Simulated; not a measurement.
## (ZnSe)2(CdS)1 [001] superlattice, started as zinc blende: from the cell to its phonons

Task: relax (ZnSe)2(CdS)1 [001] superlattice, started as zinc blende, then find its harmonic phonons.

Program: an electronic-structure code. Level of theory: DFT PBEsol, scalar-relativistic, plane waves, PAW. Results are calculated unless marked as measured.

The structure was built from a prototype and need not be the compound's stable phase.

## (1) The starting structure

Symmetry: Imm2, No. 44, orthorhombic system. Conventional cell: a = 4.045 Å, b = 4.045 Å, c = 17.160 Å, α = 90.00°, β = 90.00°, γ = 90.00°. Nearest to Cd lie 2 S at 2.48 Å and 2 Se at 2.48 Å. S has 2 Cd at 2.48 Å and 2 Zn at 2.48 Å nearest. Nearest to Se lie 4 Zn at 2.48 Å. Nearest to Se lie 2 Cd at 2.48 Å and 2 Zn at 2.48 Å. Zn has 2 S at 2.48 Å and 2 Se at 2.48 Å nearest. Zn has 4 Se at 2.48 Å nearest. Farther neighbours and most contacts between anions are not listed.

## (2) Rough relaxation

A rough relaxation comes first, because large forces or stress need no tight tolerances yet.

File input.yaml:

```yaml
crystal:
  lattice:
    - [2.86, 2.86, 0.0]
    - [-2.86, 2.86, 0.0]
    - [2.86, 0.0, 8.58]
  atoms:
    - { symbol: Cd, position: [0.666667, 0.333333, 0.666667] }
    - { symbol: S, position: [0.083333, 0.416667, 0.833333] }
    - { symbol: Se, position: [0.416667, 0.083333, 0.166667] }
    - { symbol: Se, position: [0.75, 0.75, 0.5] }
    - { symbol: Zn, position: [0.0, 0.0, 0.0] }
    - { symbol: Zn, position: [0.333333, 0.666667, 0.333333] }
kpoints:
  mp_grid: { grid: [6, 6, 6] }
hamiltonian:
  xc: pbesol
scf:
  occupations: { method: gaussian, width: 0.1 }
output:
  forces: true
  stress: true
  eigenvalues: true
relax:
  adjacent_minimum: "off"
  f_tol: 0.05
  max_steps: 80
  cell: { stress_tol: 0.5 }
```

Started as:

```
$ dft run input.yaml --threads 8 --pin off --max-ram 14336MiB --backend cpu --events-out ev --progress --plain --runs-dir out
```

Numbers of over 12 decimals in the logs are rounded to 6 here.

Log:

```text
[...]
- [2.849216, 2.849216, 0]
    - [-2.826560, 2.826560, 0]
    - [2.837888, 0.011328, 8.581912]
  atoms:
    - { symbol: Cd, position: [0.660606, 0.339394, 0.678789] }
    - { symbol: S, position: [0.072787, 0.427213, 0.854426] }
    - { symbol: Se, position: [0.419850, 0.080150, 0.160300] }
    - { symbol: Se, position: [0.758150, 0.741850, 0.483699] }
    - { symbol: Zn, position: [0.000469386, -0.000469386, -0.000938772] }
    - { symbol: Zn, position: [0.338138, 0.661862, 0.323725] }
[key lines of the parts left out:]
SCF converged after 4 iterations
Free energy (F): -26483.128514 eV
Fermi energy:    7.563583 eV
P = ⅓ Tr σ = 0.0320 GPa (0.320 kbar)
```

Run time: 6.9 s. Hardware: 8 threads of AMD EPYC 9R45, shared host; peak memory 0.85 GiB; 51 s of CPU time.

The steps of the relaxation:

```tsv
step	energy less that of the first step (eV)	largest force component (eV/Å)	pressure (GPa)	volume (Å³)
1	0.0000	1.5413	0.02	140.36
2	-0.2609	0.2249	-0.90	140.40
3	-0.2750	0.0526	-0.13	138.57
4	-0.2761	0.0124	0.03	138.23
5*	-0.2755	0.0124	0.03	138.23
```

Relaxation steps marked * repeat the geometry before them on a plane-wave basis chosen anew for their cell, so energy and pressure can jump there.

Forces are held to the 4 operations that the run works with; a distortion that breaks them can't arise in this run.

```tsv
conventional cell, symmetrised	before	after	change
a (Å)	4.045	3.997	-1.2 %
b (Å)	4.045	4.029	-0.4 %
c (Å)	17.160	17.164	+0.0 %
volume (Å³/atom)	23.39	23.04	-1.5 %
```

The atoms that moved most (Å, as changes of fractional coordinates times the final cell):

```tsv
atom	dx	dy	dz	length
S2	0.000	0.000	0.181	0.181
Se4	0.000	0.000	-0.140	0.140
Cd1	0.000	0.000	0.104	0.104
Zn6	0.000	0.000	-0.082	0.082
Se3	0.000	0.000	-0.055	0.055
Zn5	0.000	0.000	-0.008	0.008
```

This step gave:

- pressure: 0.03203 GPa
- gap on the k-mesh: 0.9821 eV
- volume per atom: 23.04 Å³
- direct gap on mesh: 0.9821 eV

In this step the volume went from 23.39 to 23.04 Å³/atom.

## (3) Bringing the structure to rest

The cell and atoms are relaxed, since residual forces and stress would shift the frequencies.

File input.yaml:

```yaml
crystal:
  lattice:
    - [2.8492164725, 2.8492164725, 0.0]
    - [-2.8265600796, 2.8265600796, 0.0]
    - [2.837888276, 0.0113281965, 8.5819115625]
  atoms:
    - { symbol: Cd, position: [0.6606055082, 0.3393944918, 0.6787889835] }
    - { symbol: S, position: [0.0727871475, 0.4272128525, 0.854425705] }
    - { symbol: Se, position: [0.419849859, 0.080150141, 0.1603002819] }
    - { symbol: Se, position: [0.7581503701, 0.7418496299, 0.4836992598] }
    - { symbol: Zn, position: [0.000469386, -0.000469386, -0.0009387719] }
    - { symbol: Zn, position: [0.3381377292, 0.6618622708, 0.3237245417] }
kpoints:
  mp_grid: { grid: [6, 6, 6] }
hamiltonian:
  xc: pbesol
scf:
  occupations: { method: gaussian, width: 0.02 }
output:
  forces: true
  stress: true
  eigenvalues: true
relax:
  adjacent_minimum: "off"
  f_tol: 0.005
  max_steps: 80
  cell: { stress_tol: 0.05 }
```

Log:

```text
[...]
Crystal: 6 atoms, lattice volume = 138.229 Å³
Basis set: ecut = 420 eV, 2729 PW (Γ), exchange–correlation on 54×54×128 points (8 copies of the dense FFT grid, shifted against one another)
Bands: 50, of which v1, the nominal top of the filled ones, is band 41 counted from 1 (40 counted from 0)
Symmetry: 4 space group operations
[...]
k-points: 46 of 216 (time reversal used)
[...]
- [-2.825176, 2.825176, -1.6460040620337222e-11]
    - [2.836001, 0.010825, 8.597570]
  atoms:
    - { symbol: Cd, position: [0.660694, 0.339306, 0.678612] }
    - { symbol: S, position: [0.072773, 0.427227, 0.854453] }
    - { symbol: Se, position: [0.419771, 0.080229, 0.160458] }
    - { symbol: Se, position: [0.758092, 0.741908, 0.483816] }
    - { symbol: Zn, position: [0.000461557, -0.000461557, -0.000923114] }
    - { symbol: Zn, position: [0.338208, 0.661792, 0.323584] }
[key lines of the parts left out:]
SCF converged after 5 iterations
Free energy (F): -26483.128595 eV
Fermi energy:    7.556433 eV
P = ⅓ Tr σ = -0.0001 GPa (-0.001 kbar)
```

Run time: 5.1 s. Hardware: 8 threads; peak memory 0.84 GiB.

Step by step:

```tsv
step	energy less that of the first step (eV)	largest force component (eV/Å)	pressure (GPa)	volume (Å³)
1	0.0000	0.0124	0.03	138.23
2	-0.0001	0.0058	0.01	138.28
3	-0.0001	0.0017	0.00	138.30
4*	-0.0001	0.0017	0.00	138.30
```

Relaxation steps marked * repeat the geometry before them on a plane-wave basis chosen anew for their cell, so energy and pressure can jump there.

The run keeps the 4 symmetry operations that it works with, so distortions that break them were not tested.

```tsv
conventional cell, symmetrised	before	after	change
a (Å)	3.997	3.995	-0.0 %
b (Å)	4.029	4.026	-0.1 %
c (Å)	17.164	17.195	+0.2 %
volume (Å³/atom)	23.04	23.05	+0.0 %
```

Final coordinates:

```cif
data_structure
_symmetry_space_group_name_H-M 'P 1'
_symmetry_Int_Tables_number 1
_cell_length_a 4.0260
_cell_length_b 3.9954
_cell_length_c 9.0532
_cell_angle_alpha 102.748
_cell_angle_beta 77.153
_cell_angle_gamma 90.000
_cell_volume 138.30
loop_
_atom_site_label
_atom_site_type_symbol
_atom_site_fract_x
_atom_site_fract_y
_atom_site_fract_z
_atom_site_occupancy
Cd1 Cd 0.66069 0.33931 0.67861 1
S2 S 0.07277 0.42723 0.85445 1
Se3 Se 0.41977 0.08023 0.16046 1
Se4 Se 0.75809 0.74191 0.48382 1
Zn5 Zn 0.00046 0.99954 0.99908 1
Zn6 Zn 0.33821 0.66179 0.32358 1
```

Numbers from this step:

```
pressure           : -9.28e-5 GPa
gap on the k-mesh  : 0.9796 eV
volume per atom    : 23.05 Å³
direct gap on mesh : 0.9796 eV
```

In this step the volume went from 23.04 to 23.05 Å³/atom.

## (4) Tight relaxation

Phonons need a cell at rest on their own settings, so the relaxation is repeated with tight tolerances on forces and stress on the k mesh and occupations of the first response run.

File input.yaml:

```yaml
crystal:
  lattice:
    - [2.8468264971, 2.8468264971, 0.0]
    - [-2.8251756057, 2.8251756057, 0.0]
    - [2.8360010514, 0.0108254457, 8.5975702075]
  atoms:
    - { symbol: Cd, position: [0.660694197, 0.339305803, 0.678611606] }
    - { symbol: S, position: [0.0727734309, 0.4272265691, 0.8544531382] }
    - { symbol: Se, position: [0.4197708968, 0.0802291032, 0.1604582064] }
    - { symbol: Se, position: [0.7580921121, 0.7419078879, 0.4838157758] }
    - { symbol: Zn, position: [0.0004615571, -0.0004615571, -0.0009231143] }
    - { symbol: Zn, position: [0.338207806, 0.661792194, 0.323584388] }
kpoints:
  mp_grid: { grid: [8, 8, 8] }
hamiltonian:
  xc: pbesol
scf:
  occupations: { method: fixed }
output:
  forces: true
  stress: true
  eigenvalues: true
relax:
  adjacent_minimum: "off"
  f_tol: 0.001
  max_steps: 60
  cell: { stress_tol: 0.01 }
```

Log:

```text
[...]
Crystal: 6 atoms, lattice volume = 138.297 Å³
Basis set: ecut = 420 eV, 2729 PW (Γ), exchange–correlation on 54×54×128 points (8 copies of the dense FFT grid, shifted against one another)
Bands: 50, of which v1, the nominal top of the filled ones, is band 41 counted from 1 (40 counted from 0)
Symmetry: 4 space group operations
[...]
k-points: 95 of 512 (time reversal used)
[...]
- [-2.823836, 2.823836, -2.8064594203177294e-19]
    - [2.834731, 0.010894, 8.604343]
  atoms:
    - { symbol: Cd, position: [0.660702, 0.339298, 0.678596] }
    - { symbol: S, position: [0.072772, 0.427228, 0.854457] }
    - { symbol: Se, position: [0.419769, 0.080231, 0.160461] }
    - { symbol: Se, position: [0.758093, 0.741907, 0.483814] }
    - { symbol: Zn, position: [0.000463836, -0.000463836, -0.000927671] }
    - { symbol: Zn, position: [0.338201, 0.661799, 0.323599] }
[key lines of the parts left out:]
SCF converged after 5 iterations
Free energy (F): -26483.133425 eV
Fermi energy:    7.068353 eV
P = ⅓ Tr σ = -0.0006 GPa (-0.006 kbar)
```

Run time: 9.5 s. Hardware: 8 threads; peak memory 1 GiB; 72 s of CPU time.

Little changed from the start: no atom moved by 0.005 Å and no cell edge by 0.1 %.

Numbers from this step:

```yaml
pressure: -6.30e-4 GPa
gap_on_the_k_mesh: 0.9790 eV
direct_gap_on_mesh: 0.9790 eV
```

The largest force component left is 0.36 meV/Å and the pressure is -0.001 GPa, within the tolerances set. The cell now holds 23.05 Å³/atom.

(Part 1 of 2 ends here.)

[Logs are printed without paths, hosts, clocks, repeated set-up lines and the standing remarks that a program may print on its own settings, such as how far it seeks lower states.]

[Hosts, paths, dates, database ids (printed as entryN), source tags and the programs' standing remarks are cut or masked in the printed files.]
